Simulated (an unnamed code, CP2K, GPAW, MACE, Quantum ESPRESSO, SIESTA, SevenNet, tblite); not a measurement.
**Forces in random rock-salt alloy of CaS and PbS (64 atoms), program by program**

Aim: forces, pressure and gap of random rock-salt alloy of CaS and PbS (64 atoms) at one geometry, from other programs and methods, against plane-wave PBE.

Results are calculated, not measured.

## (1) The structure

The cell holds 64 atoms (12 Pb, 32 S and 20 Ca), with edges of 11.56, 11.56 and 11.56 Å. Recipe: rock-salt CaS, 2 x 2 x 2 conventional cells, 12 of 32 Ca sites given to Pb at random (x = 0.375), lattice by Vegard's rule (a = 5.782 Å); not relaxed, displaced by a Gaussian of 0.02 Å. Then every atom was moved at random, 0.05 Å r.m.s. a Cartesian component. The density is 4.63 g/cm³.

## (2) The reference input

Quantum ESPRESSO 7.5: Kohn-Sham DFT, PBE, SSSP efficiency 1.3.0 pseudopotentials, plane waves. Its input, pw.in:

```
&control
  calculation = 'scf'
  pseudo_dir = './pseudo'
  outdir = './tmp'
  disk_io = 'none'
  tprnfor = .true.
  tstress = .true.
/
&system
  ibrav = 0
  nat = 64
  ntyp = 3
  ecutwfc = 45
  ecutrho = 360
  nosym = .true.
  occupations = 'smearing'
  smearing = 'fd'
  degauss = 0.003675
/
&electrons
  conv_thr = 3.2e-07
  electron_maxstep = 100
  mixing_beta = 0.2
  mixing_mode = 'local-TF'
  diagonalization = 'david'
/
ATOMIC_SPECIES
Pb 207.200 Pb.upf
S 32.060 S.upf
Ca 40.078 Ca.upf
CELL_PARAMETERS angstrom
11.56460 0.00000 0.00000
0.00000 11.56460 0.00000
0.00000 0.00000 11.56460
ATOMIC_POSITIONS crystal
Pb 0.99598 0.99910 0.99366
S 0.25642 0.99880 0.99511
Pb 0.99717 0.25211 0.25556
S 0.24990 0.25005 0.25150
[... 58 atom lines left out ...]
Pb 0.75428 0.75950 0.51210
S 0.50219 0.74551 0.50940
K_POINTS gamma
```

```console
$ OMP_NUM_THREADS=1 mpirun -np 4 pw.x -in pw.in > output.txt
```

The job ended after 5.8 min (4 MPI ranks of Arm Neoverse V2, shared host; peak memory 3.5 GiB).

It converged with an r.m.s. force component of 0.42 eV/Å and a pressure of 2.8 GPa.

Its highest filled and lowest empty levels lie 1.84 eV apart on its k-points.

## (3) The other programs

- CP2K 2026.2: Gaussian basis with GTH pseudopotentials and a plane-wave density; labels give functional, basis (MOLOPT sets; SR short-range, UZH the newer set with its own potentials), grid cutoff/relative cutoff and solver (OT: orbital transformation; TRS4, TC2, SIGN: linear-scaling purification with its sparsity filter), or its built-in tight binding.
- GPAW 26.7.0: PAW with atomic orbitals (LCAO), plane waves or a real-space grid of spacing h.
- MACE: machine-learned potential, published weights.
- SIESTA 5.4.2: numerical atomic orbitals, whose automatically made sets are far from complete, with PseudoDojo norm-conserving potentials that we converted to its format (checked against plane waves on the same files for H, C, O, Si, Ge and Ca alone); labels give functional, basis size, energy shift and mesh cutoff.
- SevenNet: machine-learned potential, published weights.
- tblite 0.8.0: extended tight binding, driven from Python.

All use the same cell and atoms, and the electronic-structure runs the same k-mesh.

## (4) Side by side

Differences are against the reference: forces as r.m.s. over components, share as that over the reference's r.m.s. force, slope as the fitted ratio of a run's forces to the reference's.

```
                                                         run  Δ force, r.m.s. (meV/Å)  share (%)  slope  Δ pressure (GPa)  Δ gap (eV)  cores  CPU time  memory (GiB)
                                                   reference                        -          -      -                 -           -      4    23 min           3.5
       CP2K BLYP, DZVP-MOLOPT-SR, 600/50 Ry, diagonalisation                     38.7       9.15  0.982              2.24       0.117      2         -             -
              CP2K PBE, DZVP-UZH, 600/50 Ry, diagonalisation                     29.8       7.04  1.062             0.917     -0.0314      4         -             -
CP2K PBE, SZV-MOLOPT-SR, 600/50 Ry, diagonalisation (coarse)                      516        122  0.328              1.85       -1.31      1         -             -
                                 GPAW PBE, LCAO dzp, h 0.2 Å                     35.7       8.45  1.054                 -      0.0104      1         -             -
                    GPAW PBE, LCAO sz(dzp), h 0.2 Å (coarse)                      141       33.4  1.303                 -       0.253      1         -             -
                                GPAW PBE, plane waves 450 eV                     18.1       4.29  0.970            -0.340     -0.0507      2         -             -
                              GPAW revPBE, LCAO dzp, h 0.2 Å                     42.0       9.95  1.070                 -      0.0586      1         -             -
                                 MACE MP-0b2 small potential                     82.9       19.6  0.898            -0.329           -      1         -             -
                                 MACE MPA-0 medium potential                     71.6       17.0  1.025            -0.129           -      1         -             -
                 SIESTA PBE, DZP, shift 0.01 Ry, mesh 300 Ry                      173       40.9  1.046              3.09      -0.115      1         -             -
        SIESTA PBE, SZP, shift 0.01 Ry, mesh 300 Ry (coarse)                      178       42.1  1.056              3.55     -0.0552      1         -             -
                 SIESTA PBE, TZP, shift 0.01 Ry, mesh 300 Ry                      169       39.9  1.032              2.70      -0.120      2         -             -
                                     SevenNet l3i5 potential                     71.6       16.9  1.006             0.205           -      1         -             -
                                             tblite GFN1-xTB                      277       65.5  0.543             -10.2           -      1         -             -
                                            tblite IPEA1-xTB                      185       43.9  0.764             -9.86           -      1         -             -
```

Rows marked coarse were listed beforehand as settings not expected to be converged; some can still land near the reference.

Runs without a result: CP2K GFN1-xTB, diagonalisation (not converged).

At other geometries of this session 1 more runs gave no result.

CPU time is summed over cores on shared hosts, so it is rough.

## (5) Findings

Forces lie from 4.3 % (GPAW PBE, plane waves 450 eV) to 122 % (CP2K PBE, SZV-MOLOPT-SR, 600/50 Ry, diagonalisation, coarse) of the reference's r.m.s. force of 0.42 eV/Å away from it. Other PBE runs on plane waves or a grid: GPAW PBE, plane waves 450 eV 4.3 % of the r.m.s. force; the reference has errors of its own, so differences under a few per cent don't tell which side is nearer the exact PBE result. The PBE runs in local orbitals, coarse settings apart, differ by 7.0 % (CP2K PBE, DZVP-UZH, 600/50 Ry, diagonalisation) to 41 % (SIESTA PBE, DZP, shift 0.01 Ry, mesh 300 Ry); basis, grid and potentials can all enter. Tight binding differs by 44 % (tblite IPEA1-xTB) to 65 % (tblite GFN1-xTB); it is another model, with fitted parameters of its own, and the xTB methods hold dispersion.

Machine-learned potentials differ by 17 % (SevenNet l3i5 potential) to 20 % (MACE MP-0b2 small potential); they were trained on other programs' data. Rows with another functional or a dispersion term differ by 9.2 % (CP2K BLYP, DZVP-MOLOPT-SR, 600/50 Ry, diagonalisation) to 9.9 % (GPAW revPBE, LCAO dzp, h 0.2 Å), which mixes the change of model with differences of basis and potentials. IPEA1-xTB was fitted to ionisation energies and electron affinities, not to forces or charges. Runs with settings chosen to be coarse differ by 33 % (GPAW PBE, LCAO sz(dzp), h 0.2 Å) to 122 % (CP2K PBE, SZV-MOLOPT-SR, 600/50 Ry, diagonalisation), their programs' other errors included. GPAW PBE, LCAO sz(dzp), h 0.2 Å stiffens the forces by a factor of 1.30 while following their directions (correlation 0.994); the slopes of the 4 GPAW runs lie between 0.97 and 1.30. Pressures at PBE, coarse settings apart, lie -0.34 to +3.09 GPa from the reference's. Gaps at PBE, coarse settings apart, lie -0.12 to +0.01 eV from the reference's, on k-points that hold the band edges only if these fold onto them.

Caveats: Periodic xTB results under one method name differ between programs and library versions. The potentials hold different valence shells: 560 electrons in the reference, 440 in CP2K with SZV-MOLOPT-SR; this bears on differences. The reference's pressure holds the uncorrected Pulay stress of its 45 Ry basis, so small pressure differences may be the reference's own error. Machine-learned potentials mimic data converged in k, so the reference's own k-point error enters their differences. The host structure and its lattice constant were typed by rule, without a check against the phase diagram. The electronic-structure runs sample only Γ, in a cell whose shortest periodic width is 12 Å. Spin–orbit coupling is left out, which matters for the levels of the heavy elements. The reference's pressure of 2.8 GPa reflects the volume that the recipe set, positions that aren't this level's minimum and the coarse k-sampling. Where levels are smeared, the DFT runs use Fermi–Dirac occupations at 580 K (0.05 eV), and energies are free energies. The atoms were displaced at random, and shares hang on the size of the forces that this gives. The reference's cutoffs and mesh weren't converged further here.

[Logs are printed without paths, hosts, clocks, repeated set-up lines and the standing remarks that a program may print on its own settings, such as how far it seeks lower states.]

[Hosts, paths, dates, database ids (printed as entryN), source tags and the programs' standing remarks are cut or masked in the printed files.]

[Cells were taken only where this reference lay near another plane-wave run.]
